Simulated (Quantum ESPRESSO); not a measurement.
# From contact to tunnelling: vacuum gaps between two Mo(100) faces, part 2 of 5

Wanted: T at the Fermi level along a series, and its decay constant, for vacuum gaps between two Mo(100) faces.

Quantum ESPRESSO 7.5; plane-wave DFT, PBE, PseudoDojo norm-conserving pseudopotentials.

So far. Step 2 (Ground state, 3 Å): The run needed 19 iterations to bring the estimated error under 1e-07 Ry; the largest force on any atom, held or free, is 0.83 eV/Å.

## Step 3: Transmission with pwcond.x, 3 Å

Level of this step: transmission by pwcond, lead and junction from one cell; plane-wave DFT, PBE, PseudoDojo norm-conserving pseudopotentials (Quantum ESPRESSO).

prefixt takes both regions from one run: the lead from 0 to bdl, the scattering region from bdl to bds (units of alat). ikind = 1 puts the same lead on both sides. The program's T_tot counts both spins in a run without spin; the tables below give T per spin.

File j0.cond.in:

```
&inputcond
  outdir = './out'
  prefixt = 'j0.scf'
  tran_file = 'j0.cond.dat'
  bdl = 2.0000000000
  bds = 10.4493670886
  ikind = 1
  ewind = 4.0
  epsproj = 1e-05
  nz1 = 7
  energy0 = 0.4
  denergy = -0.4
/
45
  0.00000000 0.00000000 0.00390625
  0.00000000 0.06250000 0.01562500
  0.00000000 0.12500000 0.01562500
  0.00000000 0.18750000 0.01562500
  0.00000000 0.25000000 0.01562500
  0.00000000 0.31250000 0.01562500
  0.00000000 0.37500000 0.01562500
  0.00000000 0.43750000 0.01562500
  0.00000000 0.50000000 0.00781250
  0.06250000 0.06250000 0.01562500
  0.06250000 0.12500000 0.03125000
  0.06250000 0.18750000 0.03125000
  0.06250000 0.25000000 0.03125000
  0.06250000 0.31250000 0.03125000
  0.06250000 0.37500000 0.03125000
  0.06250000 0.43750000 0.03125000
  0.06250000 0.50000000 0.01562500
  0.12500000 0.12500000 0.01562500
  0.12500000 0.18750000 0.03125000
  0.12500000 0.25000000 0.03125000
  0.12500000 0.31250000 0.03125000
  0.12500000 0.37500000 0.03125000
  0.12500000 0.43750000 0.03125000
  0.12500000 0.50000000 0.01562500
  0.18750000 0.18750000 0.01562500
  0.18750000 0.25000000 0.03125000
  0.18750000 0.31250000 0.03125000
  0.18750000 0.37500000 0.03125000
  0.18750000 0.43750000 0.03125000
  0.18750000 0.50000000 0.01562500
  0.25000000 0.25000000 0.01562500
  0.25000000 0.31250000 0.03125000
  0.25000000 0.37500000 0.03125000
  0.25000000 0.43750000 0.03125000
  0.25000000 0.50000000 0.01562500
  0.31250000 0.31250000 0.01562500
  0.31250000 0.37500000 0.03125000
  0.31250000 0.43750000 0.03125000
  0.31250000 0.50000000 0.01562500
  0.37500000 0.37500000 0.01562500
  0.37500000 0.43750000 0.03125000
  0.37500000 0.50000000 0.01562500
  0.43750000 0.43750000 0.01562500
  0.43750000 0.50000000 0.01562500
  0.50000000 0.50000000 0.00390625
3
```

Run with:

```console
$ OMP_NUM_THREADS=1 mpirun -n 4 pwcond.x -in j0.cond.in > j0.cond.out
```

The log of the run:

```text
[banner, memory and clock lines left out]
Program PWCOND v.7.5 starts

          URL

     ./out/j0.scf.save/

     IMPORTANT: XC functional enforced from input :
     Exchange-correlation= PBE
                           (   1   4   3   4   0   0   0)
     Any further DFT definition will be discarded
     Please, verify this is what you really want

     Reading collected, re-writing distributed wavefunctions

===== INPUT FILE containing all the regions =====

     GEOMETRY:

     lattice parameter (alat)  =       5.9715  a.u.
     the volume                =    2225.0913 (a.u.)^3
     the cross section         =      35.6592 (a.u.)^2
     l of the unit cell        =      10.4494 (alat)
     number of atoms/cell      =           20
     number of atomic types    =            1

     crystal axes: (cart. coord. in units of alat)
               a(1) = (  1.0000  0.0000  0.0000 )
               a(2) = (  0.0000  1.0000  0.0000 )
               a(3) = (  0.0000  0.0000 10.4494 )

   Cartesian axes

     site n.     atom                  positions (alat units)
          1        Mo     tau(  1)=(  0.0000  0.0000 10.4494  )
          2        Mo     tau(  2)=(  0.5000  0.5000  0.5000  )
          3        Mo     tau(  3)=(  0.0000  0.0000  1.0000  )
          4        Mo     tau(  4)=(  0.5000  0.5000  1.5000  )
          5        Mo     tau(  5)=(  0.0000  0.0000  2.0000  )
          6        Mo     tau(  6)=(  0.5000  0.5000  2.5000  )
          7        Mo     tau(  7)=(  0.0000  0.0000  3.0000  )
          8        Mo     tau(  8)=(  0.5000  0.5000  3.5000  )
          9        Mo     tau(  9)=(  0.0000  0.0000  4.0000  )
         10        Mo     tau( 10)=(  0.5000  0.5000  4.5000  )
         11        Mo     tau( 11)=(  0.0000  0.0000  5.4494  )
         12        Mo     tau( 12)=(  0.5000  0.5000  5.9494  )
         13        Mo     tau( 13)=(  0.0000  0.0000  6.4494  )
         14        Mo     tau( 14)=(  0.5000  0.5000  6.9494  )
         15        Mo     tau( 15)=(  0.0000  0.0000  7.4494  )
         16        Mo     tau( 16)=(  0.5000  0.5000  7.9494  )
         17        Mo     tau( 17)=(  0.0000  0.0000  8.4494  )
         18        Mo     tau( 18)=(  0.5000  0.5000  8.9494  )
         19        Mo     tau( 19)=(  0.0000  0.0000  9.4494  )
         20        Mo     tau( 20)=(  0.5000  0.5000  9.9494  )

     nr1s                      =           36
     nr2s                      =           36
     nr3s                      =          360
     nr1sx                     =           36
     nr2sx                     =           36
     nr3sx                     =          360
     nr1                       =           36
     nr2                       =           36
     nr3                       =          360
     nr1x                      =           36
     nr2x                      =           36
     nr3x                      =          360

 _______________________________
  Radii of nonlocal spheres:

     type       ibeta     ang. mom.          radius (alat units)
       Mo         1         0                    0.2378
       Mo         2         0                    0.2428
       Mo         3         1                    0.2395
       Mo         4         1                    0.2428
       Mo         5         2                    0.2277
       Mo         6         2                    0.2277
----- General information -----

--- T calc. with identical leads (ikind=1) ---

     nrx                       =           36
     nry                       =           36
     nz1                       =            7

     energy0               =         4.0E-01
     denergy               =        -4.0E-01
     nenergy               =          3
     ecut2d                =         7.2E+01
     ewind                 =         4.0E+00
     epsproj               =         1.0E-05

     number of k_|| points=   45
                       cryst. coord.
        k(    1) = (   0.0000000   0.0000000), wk =   0.0039062
        k(    2) = (   0.0000000   0.0625000), wk =   0.0156250
        k(    3) = (   0.0000000   0.1250000), wk =   0.0156250
        k(    4) = (   0.0000000   0.1875000), wk =   0.0156250
        k(    5) = (   0.0000000   0.2500000), wk =   0.0156250
        k(    6) = (   0.0000000   0.3125000), wk =   0.0156250
        k(    7) = (   0.0000000   0.3750000), wk =   0.0156250
        k(    8) = (   0.0000000   0.4375000), wk =   0.0156250
        k(    9) = (   0.0000000   0.5000000), wk =   0.0078125
        k(   10) = (   0.0625000   0.0625000), wk =   0.0156250
        k(   11) = (   0.0625000   0.1250000), wk =   0.0312500
        k(   12) = (   0.0625000   0.1875000), wk =   0.0312500
        k(   13) = (   0.0625000   0.2500000), wk =   0.0312500
        k(   14) = (   0.0625000   0.3125000), wk =   0.0312500
        k(   15) = (   0.0625000   0.3750000), wk =   0.0312500
        k(   16) = (   0.0625000   0.4375000), wk =   0.0312500
        k(   17) = (   0.0625000   0.5000000), wk =   0.0156250
        k(   18) = (   0.1250000   0.1250000), wk =   0.0156250
        k(   19) = (   0.1250000   0.1875000), wk =   0.0312500
        k(   20) = (   0.1250000   0.2500000), wk =   0.0312500
        k(   21) = (   0.1250000   0.3125000), wk =   0.0312500
        k(   22) = (   0.1250000   0.3750000), wk =   0.0312500
        k(   23) = (   0.1250000   0.4375000), wk =   0.0312500
        k(   24) = (   0.1250000   0.5000000), wk =   0.0156250
        k(   25) = (   0.1875000   0.1875000), wk =   0.0156250
        k(   26) = (   0.1875000   0.2500000), wk =   0.0312500
        k(   27) = (   0.1875000   0.3125000), wk =   0.0312500
        k(   28) = (   0.1875000   0.3750000), wk =   0.0312500
        k(   29) = (   0.1875000   0.4375000), wk =   0.0312500
        k(   30) = (   0.1875000   0.5000000), wk =   0.0156250
        k(   31) = (   0.2500000   0.2500000), wk =   0.0156250
        k(   32) = (   0.2500000   0.3125000), wk =   0.0312500
        k(   33) = (   0.2500000   0.3750000), wk =   0.0312500
        k(   34) = (   0.2500000   0.4375000), wk =   0.0312500
        k(   35) = (   0.2500000   0.5000000), wk =   0.0156250
        k(   36) = (   0.3125000   0.3125000), wk =   0.0156250
        k(   37) = (   0.3125000   0.3750000), wk =   0.0312500
        k(   38) = (   0.3125000   0.4375000), wk =   0.0312500
        k(   39) = (   0.3125000   0.5000000), wk =   0.0156250
        k(   40) = (   0.3750000   0.3750000), wk =   0.0156250
        k(   41) = (   0.3750000   0.4375000), wk =   0.0312500
        k(   42) = (   0.3750000   0.5000000), wk =   0.0156250
        k(   43) = (   0.4375000   0.4375000), wk =   0.0156250
        k(   44) = (   0.4375000   0.5000000), wk =   0.0156250
[...]
300        1       5        2        4   taunew( 300)=(  0.0000  0.0000  8.4494)
      301        1       5        2        5   taunew( 301)=(  0.0000  0.0000  8.4494)
      302        1       6        2        1   taunew( 302)=(  0.0000  0.0000  8.4494)
      303        1       6        2        2   taunew( 303)=(  0.0000  0.0000  8.4494)
      304        1       6        2        3   taunew( 304)=(  0.0000  0.0000  8.4494)
      305        1       6        2        4   taunew( 305)=(  0.0000  0.0000  8.4494)
      306        1       6        2        5   taunew( 306)=(  0.0000  0.0000  8.4494)
 ngper, shell number =          213          31
 ngper, n2d =          213          92
---  E-Ef =    0.4000000  k =    0.0000000   0.0000000
---  ie =          1  ik =          1
 Nchannels of the left tip =            4
 Right moving states:
   k1(2pi/a)   k2(2pi/a)   E-Ef (eV)
  -0.1163392  -0.0000000   0.4000000
   0.2763230   0.0000000   0.4000000
   0.2763230   0.0000000   0.4000000
  -0.4356579  -0.0000000   0.4000000
 Left moving states:
   k1(2pi/a)   k2(2pi/a)   E-Ef (eV)
   0.1163392  -0.0000000   0.4000000
  -0.2763230   0.0000000   0.4000000
  -0.2763230   0.0000000   0.4000000
   0.4356579  -0.0000000   0.4000000

 to transmit
 Band j to band i transmissions and reflections:
    j         i     |T_ij|^2    |R_ij|^2

    1 -->     1     0.00197     0.99803
    1 -->     2     0.00000     0.00000
    1 -->     3     0.00000     0.00000
    1 -->     4     0.00000     0.00000
   Total T_j, R_j =    0.00197  0.99803

    2 -->     1     0.00000     0.00000
    2 -->     2     0.14458     0.73844
    2 -->     3     0.00000     0.11698
    2 -->     4     0.00000     0.00000
   Total T_j, R_j =    0.14458  0.85542

    3 -->     1     0.00000     0.00000
    3 -->     2     0.00000     0.11698
    3 -->     3     0.14458     0.73844
    3 -->     4     0.00000     0.00000
   Total T_j, R_j =    0.14458  0.85542

    4 -->     1     0.00000     0.00000
    4 -->     2     0.00000     0.00000
    4 -->     3     0.00000     0.00000
    4 -->     4     0.03801     0.96199
   Total T_j, R_j =    0.03801  0.96199

E-Ef(ev), T(x2 spins) =    0.4000000   0.6582926
---  E-Ef =    0.0000000  k =    0.0000000   0.0000000
---  ie =          2  ik =          1
 Nchannels of the left tip =            4
 Right moving states:
   k1(2pi/a)   k2(2pi/a)   E-Ef (eV)
   0.1838541   0.0000000   0.0000000
   0.1838541   0.0000000   0.0000000
  -0.2296079  -0.0000000   0.0000000
   0.4856234   0.0000000   0.0000000
 Left moving states:
   k1(2pi/a)   k2(2pi/a)   E-Ef (eV)
  -0.1838541   0.0000000   0.0000000
  -0.1838541   0.0000000   0.0000000
   0.2296079  -0.0000000   0.0000000
  -0.4856234   0.0000000   0.0000000

 to transmit
 Band j to band i transmissions and reflections:
    j         i     |T_ij|^2    |R_ij|^2

    1 -->     1     0.14017     0.83566
    1 -->     2     0.00000     0.02418
    1 -->     3     0.00000     0.00000
    1 -->     4     0.00000     0.00000
   Total T_j, R_j =    0.14017  0.85983

    2 -->     1     0.00000     0.02418
    2 -->     2     0.14017     0.83566
    2 -->     3     0.00000     0.00000
    2 -->     4     0.00000     0.00000
   Total T_j, R_j =    0.14017  0.85983

    3 -->     1     0.00000     0.00000
    3 -->     2     0.00000     0.00000
    3 -->     3     0.00104     0.99896
    3 -->     4     0.00000     0.00000
   Total T_j, R_j =    0.00104  0.99896

    4 -->     1     0.00000     0.00000
    4 -->     2     0.00000     0.00000
    4 -->     3     0.00000     0.00000
    4 -->     4     0.03744     0.96256
   Total T_j, R_j =    0.03744  0.96256

E-Ef(ev), T(x2 spins) =    0.0000000   0.6376305
---  E-Ef =   -0.4000000  k =    0.0000000   0.0000000
---  ie =          3  ik =          1
 Nchannels of the left tip =            4
 Right moving states:
   k1(2pi/a)   k2(2pi/a)   E-Ef (eV)
   0.0756252   0.0000000  -0.4000000
   0.0756252   0.0000000  -0.4000000
  -0.3572433  -0.0000000  -0.4000000
   0.4111874   0.0000000  -0.4000000
 Left moving states:
   k1(2pi/a)   k2(2pi/a)   E-Ef (eV)
  -0.0756252   0.0000000  -0.4000000
  -0.0756252   0.0000000  -0.4000000
   0.3572433  -0.0000000  -0.4000000
  -0.4111874   0.0000000  -0.4000000

 to transmit
 Band j to band i transmissions and reflections:
    j         i     |T_ij|^2    |R_ij|^2

    1 -->     1     0.14230     0.85748
    1 -->     2     0.00000     0.00022
    1 -->     3     0.00000     0.00000
    1 -->     4     0.00000     0.00000
   Total T_j, R_j =    0.14230  0.85770

    2 -->     1     0.00000     0.00022
    2 -->     2     0.14230     0.85748
    2 -->     3     0.00000     0.00000
    2 -->     4     0.00000     0.00000
   Total T_j, R_j =    0.14230  0.85770

    3 -->     1     0.00000     0.00000
    3 -->     2     0.00000     0.00000
    3 -->     3     0.00050     0.99950
    3 -->     4     0.00000     0.00000
   Total T_j, R_j =    0.00050  0.99950

    4 -->     1     0.00000     0.00000
    4 -->     2     0.00000     0.00000
    4 -->     3     0.00000     0.00000
    4 -->     4     0.03509     0.96491
   Total T_j, R_j =    0.03509  0.96491

E-Ef(ev), T(x2 spins) =   -0.4000000   0.6403931
 ngper, shell number =          205         106
 ngper, n2d =          205         205
[... further energies and points left out ...]
---  E-Ef =    0.4000000  k =    0.5000000   0.5000000
---  ie =          1  ik =         45
 Nchannels of the left tip =            2
 Right moving states:
   k1(2pi/a)   k2(2pi/a)   E-Ef (eV)
  -0.3102882  -0.0000000   0.4000000
  -0.3102882  -0.0000000   0.4000000
 Left moving states:
   k1(2pi/a)   k2(2pi/a)   E-Ef (eV)
   0.3102883  -0.0000000   0.4000000
   0.3102883  -0.0000000   0.4000000

 to transmit
 Band j to band i transmissions and reflections:
    j         i     |T_ij|^2    |R_ij|^2

    1 -->     1     0.31329     0.05169
    1 -->     2     0.00000     0.63501
   Total T_j, R_j =    0.31329  0.68671

    2 -->     1     0.00000     0.63501
    2 -->     2     0.31329     0.05169
   Total T_j, R_j =    0.31329  0.68671

E-Ef(ev), T(x2 spins) =    0.4000000   1.2531719
---  E-Ef =    0.0000000  k =    0.5000000   0.5000000
---  ie =          2  ik =         45
 Nchannels of the left tip =            2
 Right moving states:
   k1(2pi/a)   k2(2pi/a)   E-Ef (eV)
  -0.3837110  -0.0000000   0.0000000
  -0.3837110  -0.0000000   0.0000000
 Left moving states:
   k1(2pi/a)   k2(2pi/a)   E-Ef (eV)
   0.3837111  -0.0000000   0.0000000
   0.3837111  -0.0000000   0.0000000

 to transmit
 Band j to band i transmissions and reflections:
    j         i     |T_ij|^2    |R_ij|^2

    1 -->     1     0.31966     0.09699
    1 -->     2     0.00000     0.58335
   Total T_j, R_j =    0.31966  0.68034

    2 -->     1     0.00000     0.58335
    2 -->     2     0.31966     0.09699
   Total T_j, R_j =    0.31966  0.68034

E-Ef(ev), T(x2 spins) =    0.0000000   1.2786353
---  E-Ef =   -0.4000000  k =    0.5000000   0.5000000
---  ie =          3  ik =         45
 Nchannels of the left tip =            2
 Right moving states:
   k1(2pi/a)   k2(2pi/a)   E-Ef (eV)
  -0.4581284  -0.0000000  -0.4000000
  -0.4581284  -0.0000000  -0.4000000
 Left moving states:
   k1(2pi/a)   k2(2pi/a)   E-Ef (eV)
   0.4581285  -0.0000000  -0.4000000
   0.4581285  -0.0000000  -0.4000000

 to transmit
 Band j to band i transmissions and reflections:
    j         i     |T_ij|^2    |R_ij|^2

    1 -->     1     0.31844     0.17944
    1 -->     2     0.00000     0.50211
   Total T_j, R_j =    0.31844  0.68156

    2 -->     1     0.00000     0.50211
    2 -->     2     0.31844     0.17944
   Total T_j, R_j =    0.31844  0.68156

E-Ef(ev), T(x2 spins) =   -0.4000000   1.2737746
   T_tot     0.40000      0.85729E+00
   T_tot     0.00000      0.88811E+00
   T_tot    -0.40000      0.99565E+00

Note: The following floating-point exceptions are signalling: IEEE_UNDERFLOW_FLAG
Note: The following floating-point exceptions are signalling: IEEE_UNDERFLOW_FLAG
Note: The following floating-point exceptions are signalling: IEEE_UNDERFLOW_FLAG
Note: The following floating-point exceptions are signalling: IEEE_UNDERFLOW_FLAG
```

Elapsed: 10 min, on 4 MPI ranks of Arm Neoverse V2, shared host; peak memory 0.7 GiB; 41 min of CPU time.

Numbers from this step:

* lead channels at the Fermi level, one spin: 1.695
* transmission at the Fermi level, one spin: 0.4441
* conductance: 0.4441 G₀

Per spin; mean over the k mesh across the current. Open channels, zone mean against energy, zero at the Fermi level:

```csv
energy (eV),"open channels, zone mean"
-0.400,1.60
0.000,1.70
0.400,2.26
```

Per spin; mean over the k mesh across the current. Table of transmission, zone mean by energy, zero at the Fermi level:

```csv
energy (eV),"transmission, zone mean"
-0.400,0.498
0.000,0.444
0.400,0.429
```

At 0.000 eV; k in fractions of b1, b2. Transmission by k point, the first 40 of 45 rows:

```csv
k1,k2,weight,t,channels
0,0,0.003906,0.3188,4
0,0.0625,0.01562,0.5919,4
0,0.125,0.01562,0.8407,4
0,0.1875,0.01562,0.0909,2
0,0.25,0.01562,0.06583,2
0,0.3125,0.01562,0.04774,3
0,0.375,0.01562,1.291,5
0,0.4375,0.01562,1.247,4
0,0.5,0.007812,1.304,4
0.0625,0.0625,0.01562,0.7252,4
0.0625,0.125,0.03125,0.878,4
0.0625,0.1875,0.03125,0.1439,2
0.0625,0.25,0.03125,0.1004,2
0.0625,0.3125,0.03125,0.08652,3
0.0625,0.375,0.03125,1.204,3
0.0625,0.4375,0.03125,2.166,5
0.0625,0.5,0.01562,1.242,4
0.125,0.125,0.01562,0.8836,2
0.125,0.1875,0.03125,0.835,2
0.125,0.25,0.03125,0.1049,2
0.125,0.3125,0.03125,0,0
0.125,0.375,0.03125,0.9992,1
0.125,0.4375,0.03125,1.702,4
0.125,0.5,0.01562,1.7,4
0.1875,0.1875,0.01562,0.6429,1
0.1875,0.25,0.03125,0,0
0.1875,0.3125,0.03125,0,0
0.1875,0.375,0.03125,0,0
0.1875,0.4375,0.03125,0,0
0.1875,0.5,0.01562,0.005007,2
0.25,0.25,0.01562,0,0
0.25,0.3125,0.03125,0,0
0.25,0.375,0.03125,0,0
0.25,0.4375,0.03125,0,0
0.25,0.5,0.01562,0,0
0.3125,0.3125,0.01562,0,0
0.3125,0.375,0.03125,0,0
0.3125,0.4375,0.03125,0,0
0.3125,0.5,0.01562,0,0
0.375,0.375,0.01562,0,0
```

The run is unpolarised; a magnetic state was not tried, may lie lower and would change T.

(Part 2 of 5 ends here.)

[Logs are printed without paths, hosts, clocks, repeated set-up lines and the standing remarks that a program may print on its own settings, such as how far it seeks lower states.]

[Hosts, paths, dates, database ids (printed as entryN), source tags and the programs' standing remarks are cut or masked in the printed files.]

[Maps of the electrostatic potential energy from the unnamed code leave out the sawtooth potential of an applied field or a dipole correction, so their vacuum need not be flat; planar profiles and work functions include it.]
